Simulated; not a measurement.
# Scatterers in a linear Cu chain, part 6 of 6

Aim: how strongly do single defects scatter electrons in this chain?

DFT PBEsol, plane waves, PAW; relaxation of a chain's period (the session's first sound run).

So far, conductance of the junction (G₀): step 5 (the open system, 15 atoms, spin none) 0.667; step 8 (the open system, 14 atoms, spin none) 0.120; step 11 (transmission between the leads, 13 atoms, spin collinear) 0.895.

## 13. A repeat with changed settings: scf.initial_density.chi_scale = 0.1

This step: DFT PBEsol, plane waves, PAW; transmission of a junction in a chain; changed: scf.initial_density.chi_scale = 0.1.

System of this step: linear Cu chain, HH set into the chain. The cell holds 15 atoms: 13 Cu and 2 H. Its edges and angles: a = 7.500 Å, b = 7.500 Å, c = 30.811 Å, α = 90.0°, β = 90.0°, γ = 90.0°. Regions: held atoms, 7 atoms (7 Cu); free atoms, 8 atoms (6 Cu and 2 H). Vacuum lies along a and b. The structure's axis is c.

The atoms of the transmission run (HH set into the chain) are kept and the input is varied, to see whether the result depends on it. The ELF is not written this time.

The input, input.yaml:

```yaml
crystal:
  lattice:
    - [7.5, 0.0, 0.0]
    - [0.0, 7.5, 0.0]
    - [0.0, 0.0, 30.8105989747]
  atoms:
    - { symbol: Cu, position: [0.5, 0.5, 0.0] }
    - { symbol: Cu, position: [0.5, 0.5, 0.073198584] }
    - { symbol: Cu, position: [0.5, 0.5, 0.146397169] }
    - { symbol: Cu, position: [0.5, 0.5, 0.219595753] }
    - { symbol: Cu, position: [0.5, 0.5, 0.2911065768] }
    - { symbol: Cu, position: [0.5, 0.5, 0.3633145656] }
    - { symbol: Cu, position: [0.5, 0.5, 0.4349763824] }
    - { symbol: Cu, position: [0.5, 0.5, 0.5650923241] }
    - { symbol: Cu, position: [0.5, 0.5, 0.6367330402] }
    - { symbol: Cu, position: [0.5, 0.5, 0.7088988139] }
    - { symbol: Cu, position: [0.5, 0.5, 0.780404247] }
    - { symbol: Cu, position: [0.5, 0.5, 0.853602831] }
    - { symbol: Cu, position: [0.5, 0.5, 0.926801416] }
    - { symbol: H, position: [0.5, 0.5, 0.4860165679] }
    - { symbol: H, position: [0.5, 0.5, 0.5140748394] }
kpoints:
  mp_grid: { grid: [1, 1, 4] }
scf:
  occupations: { method: fermi_dirac, width: 0.05 }
  initial_density: { chi_scale: 0.1 }
hamiltonian:
  xc: pbesol
output:
  transmission:
    e_range: [-2, 2]
    de: 0.035
    kmesh: [1, 1]
    reduced_basis: true
    leads: [[12, 0]]
  dos: { projected: true, e_range: [-4, 3] }
  write_potential: true
  write_density: true
  volumetric_format: npy
```

Started as:

```
$ dft run input.yaml --threads 4 --pin off --max-ram 8192MiB --backend cpu --events-out ev --progress --plain --runs-dir out
```

Numbers of over 12 decimals in the logs are rounded to 6 here.

Log:

```text
[...]
Crystal: 15 atoms, lattice volume = 1733.096 Å³
Basis set: ecut = 420 eV, 33935 PW (Γ)
Bands: 150, of which v1, the nominal top of the filled ones, is band 125 counted from 1 (124 counted from 0)
Symmetry: 8 space group operations
[...]
k-points: 3 of 4 (time reversal used)
[...]
SCF iter   1: F=—  HF=-85658.197081 eV  |F-HF|=—  |Δ(HF+E_count)|=         —  Δρ=5.77e-2  dr2=5.23e1  ethr=3.10e-3  ⟨swp⟩=7.3  Hψ=1904  notcnv=0  defer=4
[...]
SCF iter  24: F=-85653.834725 eV  HF=-85653.834725 eV  |F-HF|=2.06e-8  |Δ(HF+E_count)|=   4.02e-8  Δρ=1.71e-6  dr2=4.45e-8  ethr=4.02e-11  ⟨swp⟩=12.7  Hψ=1909  notcnv=0
SCF 1 converged in 24 iterations: F = -85653.834725 eV  dr2 = 4.45e-8
[...]
transmission: 39 of 234 steps passed
transmission: 78 of 234 steps passed
[...]
transmission: 234 of 234 steps passed
[...]
SCF converged after 24 iterations
Free energy (F): -85653.834725 eV
[...]
Internal energy: -85653.667754 eV  (E = F + TS)
E sigma→0 (E₀):  -85653.751239 eV
Entropy (-TS):   -0.166971 eV (-11.131 meV/atom)
Fermi energy:    -3.300444 eV
[...]
--- Band table (eV) ---
  k-point 0: bands = [... 121 lower, -3.4520, -3.3948, -3.3948, -3.3198, -3.1534, -2.1125, -1.9424, -0.3828, ... 21 higher]
  k-point 1: bands = [... 121 lower, -3.4530, -3.4239, -3.3962, -3.3962, -3.0011, -2.3856, -1.6343, -0.8016, ... 21 higher]
  k-point 2: bands = [... 121 lower, -3.4798, -3.4484, -3.3976, -3.3976, -2.8199, -2.6134, -1.2812, -1.1721, ... 21 higher]
--- Transmission ---
  basis      : 497 plane waves across, 39 finite elements along
  points     : 1, standing for a mesh of 1 x 1
[...]
filled         : 23.3 meV over the level at which it is neutral
    channels       : 1.000000e0 a spin
[...]
junction   : crystal 0 to crystal 0, 0.43 to 28.98 Å
    transmission   : 6.622697e-1 a spin
[...]
conductance    : 9.1910e13 S/m² at 300 K (9.3304e13 on every other energy)
[...]
resistance     : 5.0570e-3 Ω µm² beyond half of each lead's own
```

Run time: 61 s. Hardware: 4 threads of Arm Neoverse V2, shared host; peak memory 2.9 GiB.

Numbers from this step:

| Quantity | Value |
| --- | --- |
| energy at zero smearing | -85653.7512 eV |
| transmission at the energy nearest the Fermi level, one spin | 0.6623 |
| step of the lead's Hamiltonian | 29 meV |
| conductance of the junction | 0.6673 G₀ |

Transmission, one spin against energy, zero at the Fermi level:

```tsv
energy (eV)	transmission, one spin
-2.00	0.943
-1.90	0.933
-1.79	0.948
-1.69	0.974
-1.61	1.01
-1.58	1.01
-1.48	0.940
-1.37	0.889
-1.23	0.688
-1.12	0.566
-1.02	0.488
-0.92	0.576
-0.81	0.731
-0.70	0.859
-0.60	0.872
-0.49	0.845
-0.39	0.820
-0.28	0.815
-0.18	0.882
-0.07	0.677
-0.01	0.662
0.07	0.667
0.17	0.681
0.28	0.696
0.38	0.712
0.48	0.729
0.59	0.748
0.69	0.769
0.80	0.791
0.91	0.813
1.01	0.834
1.11	0.854
1.22	0.871
1.36	0.892
1.47	0.905
1.57	0.917
1.68	0.927
1.78	0.937
1.89	0.945
1.99	0.953
```

Table of open channels of the lead, one spin by energy, zero at the Fermi level:

```tsv
energy (eV)	open channels of the lead, one spin
-2.00	1
-1.90	1
-1.79	3
-1.69	3
-1.58	3
-1.48	3
-1.37	3
-1.23	3
-1.12	4
-1.02	4
-0.92	4
-0.81	6
-0.70	6
-0.60	6
-0.49	6
-0.39	4
-0.28	4
-0.18	4
-0.07	3
-0.01	1
0.07	1
0.17	1
0.28	1
0.38	1
0.48	1
0.59	1
0.69	1
0.80	1
0.91	1
1.01	1
1.11	1
1.22	1
1.36	1
1.47	1
1.57	1
1.68	1
1.78	1
1.89	1
1.99	1
```

It took 61 s against 55 s for the run it varies, and the conductance is 0.667 G₀ against 0.667 G₀.

The transmission at the energy nearest the Fermi level, one spin, channels at the energy nearest the Fermi level, one spin, step of the lead's Hamiltonian and conductance of the junction stay within 0.2 % plus 0.001 of the run it varies.

## 14. Results

* conductance of the perfect wire: 1.11 G₀
* conductance, HH set into the chain: 0.667 G₀
* thermopower, HH set into the chain: 1.77 μV/K
* conductance, F placed at the side, bridge site: 0.120 G₀
* thermopower, F placed at the side, bridge site: -9.34 μV/K
* conductance, one Cu replaced by Rh: 0.895 G₀
* thermopower, one Cu replaced by Rh: 11.6 μV/K

**Reading.** The lowest conductance comes with F placed at the side, bridge site (0.120 G₀) and the highest with one Cu replaced by Rh (0.895 G₀). With HH set into the chain, 54 % of the conductance of that run's own lead (1.25 G₀) is left, but 60 % of the perfect wire's own run (1.11 G₀): the two leads differ, so the share is not well defined. With F placed at the side, bridge site, 12 % of the conductance of that run's own lead (1.02 G₀) is left, but 11 % of the perfect wire's own run (1.11 G₀): the two leads differ, so the share is not well defined. With one Cu replaced by Rh, 76 % of the conductance of that run's own lead (1.18 G₀) is left. Transport is coherent and elastic here: the atoms are frozen, so scattering by vibrations plays no part. In 1 junction run the lead taken from the cell conducts 1.25 G₀ against 1.11 G₀ for the perfect chain's own run, a sign of another magnetic state or a shifted level there. With F placed at the side, bridge site several atoms of the wire itself moved far in the relaxation, so the changed stretch between the held leads may scatter as well as the defect. Adsorbates are named by the site where they were placed; the distances after each relaxation show where they ended. The free region is short: held atoms still bear up to 0.4 eV/Å after a relaxation. No search over magnetic orders was made; another may lie lower. In 3 runs the program finds the step of the lead's Hamiltonian too large, so longer leads may change the transmission. One term of the program's error estimate for a conductance, of a junction or of the perfect wire, reaches 40 % in this session. The adsorbed F moved by 2.1 Å in the relaxation, so the site named is where it was put. A cell with an odd number of electrons ran without spin; a level of the scatterer near the Fermi level could split if spin were allowed. Conductances of a perfect chain off the multiples of half a G0 come from band edges within the thermal window; the square box also splits pairs of bands that an isolated chain keeps degenerate, which moves such edges. The lead's cell of one atom keeps the chain straight and evenly spaced; a zigzag or dimerised form may lie lower.

[Logs are printed without paths, hosts, clocks, repeated set-up lines and the standing remarks that a program may print on its own settings, such as how far it seeks lower states.]

[Hosts, paths, dates, database ids (printed as entryN), source tags and the programs' standing remarks are cut or masked in the printed files.]
